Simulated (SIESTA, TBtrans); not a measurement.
# Transport through 9 atomic layers of AlAs(001), As-terminated, between Pd(100) leads (relaxed at zero bias, lead layers held), part 2 of 3

A study of how the conductance of 9 atomic layers of AlAs(001), As-terminated, between Pd(100) leads (relaxed at zero bias, lead layers held) changes with the level of theory. The current runs along the third cell vector; the first and last atoms are layers of the leads.

SIESTA 5.4.2 and TBtrans 5.4.2; PBE, numerical atomic orbitals (DZP), PseudoDojo norm-conserving files converted to PSML; other levels are named step by step (the session's first sound run).

So far. Step 2 (Relaxation with the leads held): The path lists 4 of the run's 5 geometries; the energy of the last one is missing from the table. From the first geometry to the last the energy changes by -0.300 eV. Step 3 (The electrode): SIESTA lists orbital radii in bohr. The longest on the lead's atoms, 7.50 bohr, is 3.97 Å, so two such orbitals overlap up to 7.94 Å; the nearest atoms of layers two apart are 10.05 Å apart.

In doubt: a PseudoDojo file used here is known to give poor structures and forces, which bears on pressures, cells, forces and phonons.

**4. Self-consistent junction, 0 V, case PBE, DZP, periodic**

This step: PBE, numerical atomic orbitals (DZP), PseudoDojo norm-conserving files converted to PSML; periodic run of the junction (SIESTA 5.4.2).

System of this step: 9 atomic layers of AlAs(001), As-terminated, between Pd(100) leads as built, then relaxed. The cell holds 35 atoms: 26 Pd, 5 As and 4 Al. Its edges and angles: a = 3.940 Å, b = 3.940 Å, c = 38.959 Å, α = 90.0°, β = 90.0°, γ = 90.0°. Regions: left electrode layer, 8 atoms (8 Pd); scattering region, 19 atoms (10 Pd, 5 As and 4 Al); right electrode layer, 8 atoms (8 Pd). The structure's axis is c.

The junction runs as a periodic cell, and its Hamiltonian is saved for the transmission.

DEV.fdf

```
SystemLabel DEV
NumberOfAtoms 35
NumberOfSpecies 3
%block ChemicalSpeciesLabel
  1 46 Pd
  2 33 As
  3 13 Al
%endblock ChemicalSpeciesLabel
LatticeConstant 1.0 Ang
%block LatticeVectors
  3.940000 0.000000 0.000000
  0.000000 3.940000 0.000000
  0.000000 0.000000 38.959142
%endblock LatticeVectors
AtomicCoordinatesFormat Ang
%block AtomicCoordinatesAndAtomicSpecies
  0.000000 0.000000 0.985000 1
  1.970000 1.970000 0.985000 1
  1.970000 0.000000 2.955000 1
  0.000000 1.970000 2.955000 1
  0.000000 0.000000 4.925000 1
  1.970000 1.970000 4.925000 1
  1.970000 0.000000 6.895000 1
  0.000000 1.970000 6.895000 1
  0.000000 0.000000 8.900813 1
  1.970000 1.970000 8.850504 1
  1.970000 -0.000000 10.827484 1
  -0.000000 1.970000 10.944437 1
  -0.000000 -0.000000 12.529691 2
  1.970000 0.000000 14.072816 3
  1.970000 1.970000 15.550416 2
  0.000000 1.970000 17.026942 3
  0.000000 0.000000 18.495104 2
  1.970000 0.000000 19.962872 3
  1.970000 1.970000 21.439522 2
  -0.000000 1.970000 22.916823 3
  0.000000 -0.000000 24.461379 2
  1.970000 0.000000 26.043958 1
  0.000000 1.970000 26.161604 1
  -0.000000 -0.000000 28.088585 1
  1.970000 1.970000 28.137989 1
  1.970000 0.000000 30.101113 1
  0.000000 1.970000 30.088648 1
  0.000000 0.000000 32.064142 1
  1.970000 1.970000 32.064142 1
  1.970000 0.000000 34.034142 1
  0.000000 1.970000 34.034142 1
  0.000000 0.000000 36.004142 1
  1.970000 1.970000 36.004142 1
  1.970000 0.000000 37.974142 1
  0.000000 1.970000 37.974142 1
%endblock AtomicCoordinatesAndAtomicSpecies
XC.Functional GGA
XC.Authors PBE
PAO.BasisSize DZP
PAO.EnergyShift 0.01 Ry
PAO.SplitNorm 0.15
Mesh.Cutoff 300 Ry
ElectronicTemperature 300 K
Spin non-polarized
MaxSCFIterations 200
SCF.MustConverge true
SCF.DM.Tolerance 0.0001
SCF.H.Tolerance 0.001 eV
SCF.Mixer.Method Pulay
SCF.Mixer.Weight 0.05
SCF.Mixer.History 10
WriteMullikenPop 1
%block kgrid.MonkhorstPack
  8 0 0 0.0
  0 8 0 0.0
  0 0 2 0.0
%endblock kgrid.MonkhorstPack
%block TS.Elecs
  Left
  Right
%endblock TS.Elecs
%block TS.Elec.Left
  HS ELEC.TSHS
  DM-init bulk
  chemical-potential Left
  semi-inf-direction -A3
  electrode-position 1
  bulk true
  Eta 0.0001 eV
  Out-of-core false
  tbt.Out-of-core false
%endblock TS.Elec.Left
%block TS.Elec.Right
  HS ELEC.TSHS
  DM-init bulk
  chemical-potential Right
  semi-inf-direction +A3
  electrode-position end -1
  bulk true
  Eta 0.0001 eV
  Out-of-core false
  tbt.Out-of-core false
%endblock TS.Elec.Right
%block TS.ChemPots
  Left
  Right
%endblock TS.ChemPots
%block TS.ChemPot.Left
  mu V/2
  contour.eq
    begin
      C-Left
      T-Left
    end
%endblock TS.ChemPot.Left
%block TS.Contour.C-Left
  part circle
  from -110.0 eV + V/2 to -10 kT + V/2
  points 40
  method g-legendre
%endblock TS.Contour.C-Left
%block TS.Contour.T-Left
  part tail
  from prev to inf
  points 10
  method g-fermi
%endblock TS.Contour.T-Left
%block TS.ChemPot.Right
  mu -V/2
  contour.eq
    begin
      C-Right
      T-Right
    end
%endblock TS.ChemPot.Right
%block TS.Contour.C-Right
  part circle
  from -110.0 eV - V/2 to -10 kT - V/2
  points 40
  method g-legendre
%endblock TS.Contour.C-Right
%block TS.Contour.T-Right
  part tail
  from prev to inf
  points 10
  method g-fermi
%endblock TS.Contour.T-Right
TS.Elecs.Neglect.Principal true
TS.Contours.Eq.Pole 2.5 eV
%block TS.Contours.nEq
  neq
%endblock TS.Contours.nEq
%block TS.Contour.nEq.neq
  part line
  from -|V|/2 - 5 kT to |V|/2 + 5 kT
  delta 0.02 eV
  method mid-rule
%endblock TS.Contour.nEq.neq
Diag.ParallelOverK true
SaveElectrostaticPotential true
DM.UseSaveDM true
SolutionMethod diagon
TS.HS.Save true
```

Started as:

```
$ OMP_NUM_THREADS=1 mpirun -n 4 siesta DEV.fdf > periodic.scf0.out
```

What it wrote:

```text
[set-up: chosen lines alone; mixer, timer, moment and ruler lines and repeats of a warning are left out throughout]
                           *  WELCOME TO SIESTA  *
reinit: Reading from file DEV.fdf
reinit: System Label: DEV
Semicore shell(s) with  8 electrons included in the valence for Pd
Semicore shell(s) with 10 electrons included in the valence for As
# WARNING: This information might be incomplete!
siesta: System type = bulk
initatomlists: Number of atoms, orbitals, and projectors:     35   636   630
redata: Spin configuration                          = none
redata: Mesh Cutoff                                 =   300.0000 Ry
redata: Max. number of SCF Iter                     =      200
Total number of electrons:   555.000000
siesta: k-grid: Number of k-points = 77
Attempting to read DM from file... Failed...
InitMesh: MESH = 48 x 48 x 432 = 995328
InitMesh: Mesh cutoff (required, used) =   300.000   339.821 Ry
[...]
iscf     Eharris(eV)        E_KS(eV)     FreeEng(eV)     dDmax    Ef(eV) dHmax(eV)
   scf:    1  -110147.968091  -110425.656975  -110425.778824  1.313128 -4.785887 56.143763
   scf:    2   -82252.423506  -101592.434783  -101592.507571  0.728844 -3.179682722.664365
   scf:    3  -108172.060557  -110317.512569  -110317.612598  0.719824 -4.540268 91.753357
   scf:    4  -110468.451065  -110504.491184  -110504.615351  0.169357 -4.696608 11.853137
   scf:    5  -110486.883203  -110501.049527  -110501.173632  0.023653 -4.700521 21.118904
   scf:    6  -110507.406758  -110507.832687  -110507.956787  0.021344 -4.704344  8.139032
   scf:    7  -110510.257080  -110509.318145  -110509.444618  0.020540 -4.713447  6.783261
   scf:    8  -110511.356774  -110510.884431  -110511.014439  0.035986 -4.740188  5.221707
   scf:    9  -110511.467371  -110511.536747  -110511.667985  0.017202 -4.754211  3.390658
   scf:   10  -110512.580598  -110512.401979  -110512.536667  0.044104 -4.828979  2.372638
   scf:   11  -110512.714847  -110512.660360  -110512.794935  0.023282 -4.919077  1.535134
   scf:   12  -110512.730538  -110512.729746  -110512.864204  0.003245 -4.932602  0.817457
   scf:   13  -110512.703421  -110512.733655  -110512.868120  0.003940 -4.952024  1.053843
   scf:   14  -110512.748156  -110512.752770  -110512.887399  0.002068 -4.951575  0.311788
   scf:   15  -110512.755339  -110512.754701  -110512.889631  0.001424 -4.952360  0.378837
   scf:   16  -110512.756818  -110512.756568  -110512.892393  0.003075 -4.954901  0.157102
   scf:   17  -110512.757549  -110512.757373  -110512.893499  0.000944 -4.954868  0.165924
   scf:   18  -110512.757666  -110512.757647  -110512.894049  0.000967 -4.954502  0.139867
   scf:   19  -110512.756808  -110512.757437  -110512.894158  0.000990 -4.953410  0.093831
   scf:   20  -110512.757353  -110512.757577  -110512.894330  0.000324 -4.953042  0.091853
   scf:   21  -110512.757334  -110512.757479  -110512.894375  0.000415 -4.952813  0.071403
   scf:   22  -110512.757394  -110512.757446  -110512.894414  0.000249 -4.953152  0.061326
   scf:   23  -110512.757385  -110512.757427  -110512.894424  0.000107 -4.953110  0.054960
   scf:   24  -110512.757415  -110512.757427  -110512.894441  0.000121 -4.953360  0.055704
   scf:   25  -110512.757426  -110512.757437  -110512.894473  0.000103 -4.953553  0.046569
   scf:   26  -110512.757472  -110512.757467  -110512.894554  0.000437 -4.953988  0.015943
   scf:   27  -110512.757493  -110512.757483  -110512.894568  0.000188 -4.954071  0.006445
   scf:   28  -110512.757483  -110512.757483  -110512.894569  0.000020 -4.954116  0.006897
   scf:   29  -110512.757479  -110512.757481  -110512.894569  0.000048 -4.954181  0.007405
   scf:   30  -110512.757481  -110512.757481  -110512.894570  0.000040 -4.954223  0.004899
   scf:   31  -110512.757478  -110512.757480  -110512.894570  0.000007 -4.954228  0.004295
   scf:   32  -110512.757471  -110512.757475  -110512.894571  0.000029 -4.954240  0.002544
   scf:   33  -110512.757463  -110512.757469  -110512.894571  0.000041 -4.954218  0.004186
   scf:   34  -110512.757460  -110512.757465  -110512.894571  0.000020 -4.954235  0.001818
   scf:   35  -110512.757452  -110512.757458  -110512.894571  0.000019 -4.954237  0.000645
SCF Convergence by DM+H criterion
max |DM_out - DM_in|         :     0.0000190232
max |H_out - H_in|      (eV) :     0.0006454087
SCF cycle converged after 35 iterations
[...]
siesta: E_KS(eV) =          -110512.7575
[...]
Max    0.156799    constrained
[...]
siesta: Final energy (eV):
siesta:  Band Struct. =  -17506.670371
siesta:       Kinetic =   42583.021754
siesta:       Hartree =  232892.215435
siesta:         Edftu =       0.000000
siesta:       Eso     =       0.000000
siesta:    Ext. field =       0.000000
siesta:         Exch. =  -17282.360431
siesta:         Corr. =   -1028.919748
siesta:     Bulk bias =       0.000000
siesta:   Exch.-corr. =  -18311.280180
siesta:  Ion-electron = -511201.870609
siesta:       Ion-ion =  143525.156142
siesta:       Ekinion =       0.000000
siesta: D3 dispersion =       0.000000
siesta:         Total = -110512.757458
siesta:         Fermi =      -4.954237
[...]
WARNING: BASIS_ENTHALPY and BASIS_HARRIS_ENTHALPY files are deprecated. They will be removed in future releases.
[...]
Job completed
Job completed
```

It took 24 min on 4 MPI ranks of Intel Xeon Platinum 8259CL at 2.50GHz (Skylake/Cascade Lake), shared host; peak memory 1.8 GiB.

Numbers from this step:

| Quantity | Value |
| --- | --- |
| free energy | -110512.8946 eV |
| Fermi energy | -4.954 eV |
| orbitals | 636 |
| lead step | 0.01211 eV |

This run is periodic; the leads' self-energies come in only at the next step. Counted from each run's Fermi level, the end layer's on-site energies lie 0.012 eV from those of the bulk electrode, a small step on average.

**5. Transmission at zero bias, case PBE, DZP, periodic**

This step: PBE, numerical atomic orbitals (DZP), PseudoDojo norm-conserving files converted to PSML; Hamiltonian of the periodic cell between leads' self-energies (TBtrans 5.4.2).

T(E) comes from the Green function of the saved Hamiltonian with both leads attached, energy by energy.

TBT.fdf

```
TS.Voltage 0 eV
TBT.HS DEV.TSHS
%block TBT.k
  14 0 0 0.0
  0 14 0 0.0
  0 0 1 0.0
%endblock TBT.k
%block TBT.Contour.line
  from -1.02 eV to 1.02 eV
  delta 0.04 eV
  method mid-rule
%endblock TBT.Contour.line
TBT.T.Bulk true
TBT.DOS.Gf true
TBT.T.Eig 0
TBT.Elecs.Eta 0.0001 eV
%include DEV.fdf
```

Started as:

```
$ OMP_NUM_THREADS=1 mpirun -n 4 tbtrans TBT.fdf > periodic.tbt0.out
```

What it wrote:

```text
[set-up: chosen lines alone; mixer, timer, moment and ruler lines and repeats of a warning are left out throughout]
                           *  WELCOME TO TBtrans  *
reinit: Reading from file TBT.fdf
reinit: System Label: DEV
tbt: Number of transport k-points = 100
tbt: Electronic temperature (reference)             =  300.0000 K
tbt: No applied bias
tbt:           >> Electrodes <<
tbt: >> Left
tbt:   Chemical shift                               =    0.000000 eV
tbt:   Electronic temperature                       =  300.000000 K
tbt:   Electrode self-energy imaginary Eta          =  0.1000E-03 eV
tbt: >> Right
tbt:   Chemical shift                               =    0.000000 eV
tbt:   Electronic temperature                       =  300.000000 K
tbt:   Electrode self-energy imaginary Eta          =  0.1000E-03 eV
ts:              >> TBtrans contour <<
 Left principal cell is perfect!
 Right principal cell is perfect!
Region (19): [A]-device
  [ 9 -- 27 ]
  [ 1 -- 8 ]
  [ 9 -- 14 ]
  [ 28 -- 35 ]
  [ 21 -- 27 ]
Region (3): [TRI] device region
tbt: [memory] sum of electrode and sparse: 15.388 MB
tbt: Estimated file size of DEV.TBT.nc: 12.442 MB
[...]
Currents (ensure entire Fermi function window):
Left -> Right, V [V] / I [A]:  0.00000     V /  0.00000     A
Left -> Right, V [V] / P [W]:  0.00000     V /  0.00000     W
```

The job ended after 13 min (4 MPI ranks; peak memory 0.27 GiB).

This step gave:

```yaml
transmission_at_the_fermi_level: 0.03559
open_channels_of_the_lead: 3.163
conductance: 0.03538 G₀
conductance_per_area: 1.77e13 S/m²
```

One spin. Transmission against energy, zero at the Fermi level:

```tsv
energy (eV)	transmission
-1.000	0.0302
-0.920	0.0262
-0.880	0.0323
-0.800	0.0210
-0.720	0.0235
-0.640	0.0230
-0.600	0.0239
-0.520	0.0227
-0.440	0.0221
-0.360	0.0244
-0.320	0.0310
-0.240	0.0307
-0.200	0.0338
-0.160	0.0310
-0.120	0.0499
-0.040	0.0328
0.000	0.0356
0.040	0.0345
0.080	0.0379
0.120	0.0348
0.160	0.0389
0.200	0.0441
0.240	0.0232
0.320	0.0201
0.360	0.0180
0.440	0.0230
0.520	0.0167
0.600	0.0170
0.640	0.0292
0.720	0.0361
0.800	0.0289
0.880	0.0347
0.920	0.0363
1.000	0.0383
```

At the mean Fermi level; k in fractions of b1, b2. Transmission by k, the first 40 of 100 rows:

```tsv
k1	k2	weight	t
-0.4286	0	0.0102	0.03943
-0.3571	0	0.0102	0.03314
-0.2857	0	0.0102	0.08644
-0.2143	0	0.0102	0.03314
-0.1429	0	0.0102	0.05233
-0.07143	0	0.0102	0.1929
0	0	0.005102	0.1372
0.5	0	0.005102	0.03865
-0.4286	0.07143	0.0102	0.04459
-0.3571	0.07143	0.0102	0.002703
-0.2857	0.07143	0.0102	0.08352
-0.2143	0.07143	0.0102	0.0341
-0.1429	0.07143	0.0102	0.2037
-0.07143	0.07143	0.0102	0.2963
0	0.07143	0.0102	0.1707
0.07143	0.07143	0.0102	0.2963
0.1429	0.07143	0.0102	0.2037
0.2143	0.07143	0.0102	0.0341
0.2857	0.07143	0.0102	0.08352
0.3571	0.07143	0.0102	0.002703
0.4286	0.07143	0.0102	0.04459
0.5	0.07143	0.0102	0.04133
-0.4286	0.1429	0.0102	0.00857
-0.3571	0.1429	0.0102	0.01451
-0.2857	0.1429	0.0102	0.01843
-0.2143	0.1429	0.0102	0.0123
-0.1429	0.1429	0.0102	0.02986
-0.07143	0.1429	0.0102	0.1255
0	0.1429	0.0102	0.05104
0.07143	0.1429	0.0102	0.1255
0.1429	0.1429	0.0102	0.02986
0.2143	0.1429	0.0102	0.0123
0.2857	0.1429	0.0102	0.01843
0.3571	0.1429	0.0102	0.01451
0.4286	0.1429	0.0102	0.00857
0.5	0.1429	0.0102	0.005613
-0.4286	0.2143	0.0102	3.66e-4
-0.3571	0.2143	0.0102	4.85e-6
-0.2857	0.2143	0.0102	0.005139
-0.2143	0.2143	0.0102	0.008337
```

Mulliken DOS an atom, one spin over height of the atomic layer and energy from the Fermi level.

Values in states/eV, 22 rows by 14 columns, each cell a mean:
```
0.24 0.12 0.13 0.08 0.03 0.03 0.02 0.03 0.03 0.08 0.14 0.14 0.13 0.13
0.22 0.15 0.18 0.08 0.03 0.03 0.02 0.03 0.03 0.09 0.18 0.16 0.13 0.11
0.23 0.24 0.33 0.14 0.05 0.04 0.02 0.04 0.05 0.14 0.32 0.24 0.16 0.11
0.21 0.16 0.18 0.09 0.04 0.03 0.02 0.03 0.04 0.08 0.17 0.16 0.13 0.11
0.21 0.15 0.12 0.07 0.03 0.03 0.01 0.03 0.03 0.07 0.13 0.15 0.13 0.12
0.27 0.20 0.19 0.09 0.04 0.03 0.02 0.03 0.04 0.09 0.19 0.21 0.17 0.16
0.26 0.20 0.16 0.07 0.03 0.03 0.01 0.03 0.03 0.08 0.17 0.20 0.17 0.14
0.22 0.19 0.14 0.07 0.03 0.02 0.01 0.02 0.03 0.07 0.14 0.20 0.16 0.12
0.34 0.28 0.21 0.12 0.04 0.03 0.02 0.03 0.04 0.12 0.20 0.28 0.30 0.26
0.51 0.34 0.21 0.14 0.04 0.03 0.02 0.03 0.04 0.15 0.21 0.34 0.47 0.56
0.86 0.47 0.20 0.15 0.04 0.03 0.02 0.05 0.05 0.21 0.38 0.95 0.90 1.35
1.10 0.60 0.18 0.15 0.04 0.03 0.03 0.05 0.05 0.22 0.37 1.13 1.14 1.79
1.43 0.72 0.17 0.16 0.05 0.03 0.02 0.03 0.05 0.16 0.17 0.72 1.28 1.80
1.45 0.81 0.17 0.16 0.05 0.04 0.02 0.04 0.05 0.17 0.17 0.83 1.26 1.53
1.42 0.92 0.17 0.17 0.05 0.03 0.02 0.04 0.05 0.17 0.18 0.94 1.25 1.25
1.32 0.70 0.14 0.13 0.04 0.03 0.02 0.03 0.04 0.13 0.14 0.69 1.15 1.11
1.26 0.70 0.14 0.13 0.04 0.03 0.02 0.03 0.04 0.13 0.14 0.67 1.08 0.93
1.19 0.65 0.13 0.11 0.04 0.02 0.02 0.02 0.04 0.11 0.13 0.66 1.05 0.85
1.20 0.71 0.14 0.11 0.04 0.02 0.02 0.02 0.04 0.10 0.13 0.68 1.04 0.82
1.15 0.69 0.13 0.09 0.04 0.02 0.02 0.02 0.04 0.09 0.13 0.69 1.03 0.89
1.17 0.75 0.13 0.08 0.04 0.02 0.02 0.02 0.04 0.08 0.12 0.75 1.02 0.82
1.12 0.77 0.12 0.07 0.04 0.02 0.02 0.02 0.04 0.07 0.12 0.78 0.95 0.88
```
Columns: height of the atomic layer (Å) from 8.88 to 30.1 (not evenly spaced); rows upwards: energy from the Fermi level (eV) from -1 to 1.

One spin. Open channels of the lead against energy, zero at the Fermi level:

energy (eV), open channels of the lead and a bar from the least value:
```
   -1.000       4.45 ###########################
   -0.960       4.53 ############################
   -0.880       4.36 ##########################
   -0.840       4.28 ##########################
   -0.800       4.30 ##########################
   -0.720       4.36 ##########################
   -0.680       4.30 ##########################
   -0.640       4.51 ############################
   -0.560       4.42 ###########################
   -0.520       4.45 ###########################
   -0.440       4.55 ############################
   -0.400       4.77 ##############################
   -0.360       4.65 #############################
   -0.280       4.79 ##############################
   -0.240       4.61 ############################
   -0.200       4.65 #############################
   -0.120       4.61 ############################
   -0.080       4.26 ##########################
   -0.040       3.65 #####################
    0.000       3.16 ################
    0.040       2.69 #############
    0.080       2.27 #########
    0.120       1.98 #######
    0.200       1.68 ####
    0.240       1.47 ##
    0.280       1.19 
    0.360       1.19 
    0.400       1.23 
    0.440       1.31 #
    0.520       1.31 #
    0.560       1.29 #
    0.640       1.33 #
    0.680       1.33 #
    0.720       1.33 #
    0.800       1.33 #
    0.840       1.41 ##
    0.880       1.45 ##
    0.960       1.45 ##
    1.000       1.45 ##
```

One spin; device region. Density of states, device against energy, zero at the Fermi level; read off at these points:

energy (eV), density of states, device (states/eV) and a bar:
```
   -1.000        9.6 #############
   -0.920        9.8 ##############
   -0.800        9.8 ##############
   -0.720        9.5 #############
   -0.600        9.6 #############
   -0.520        9.8 ##############
   -0.440       10.8 ###############
   -0.320       14.2 #####################
   -0.240       12.2 ##################
   -0.160       13.6 ####################
   -0.040       10.1 ##############
    0.000       19.3 ##############################
    0.040        8.4 ###########
    0.160        5.3 ######
    0.240        3.7 ###
    0.320        2.3 #
    0.440        2.9 ##
    0.520        2.8 #
    0.600        1.9 
    0.720        2.5 #
    0.760        4.2 ####
    0.800        2.3 #
    0.920        2.2 
    1.000        1.9
```

The conductance is 0.0354 G0. By hand: With G0 = 2e²/h = 77.48 µS, G = 0.0354 × 77.48 µS = 2.74 µS, a resistance of 365 kΩ a cell. Per area that is a resistance of 0.0566 Ω µm². The largest transmission lies at k = (-0.07, 0.07), 0.30.

(Continued in part 3 of 3.)

[Logs are printed without paths, hosts, clocks, repeated set-up lines and the standing remarks that a program may print on its own settings, such as how far it seeks lower states.]

[Hosts, paths, dates, database ids (printed as entryN), source tags and the programs' standing remarks are cut or masked in the printed files.]

[The hand estimate by Mott's formula is printed only where it lies within 25 % of the full integral.]
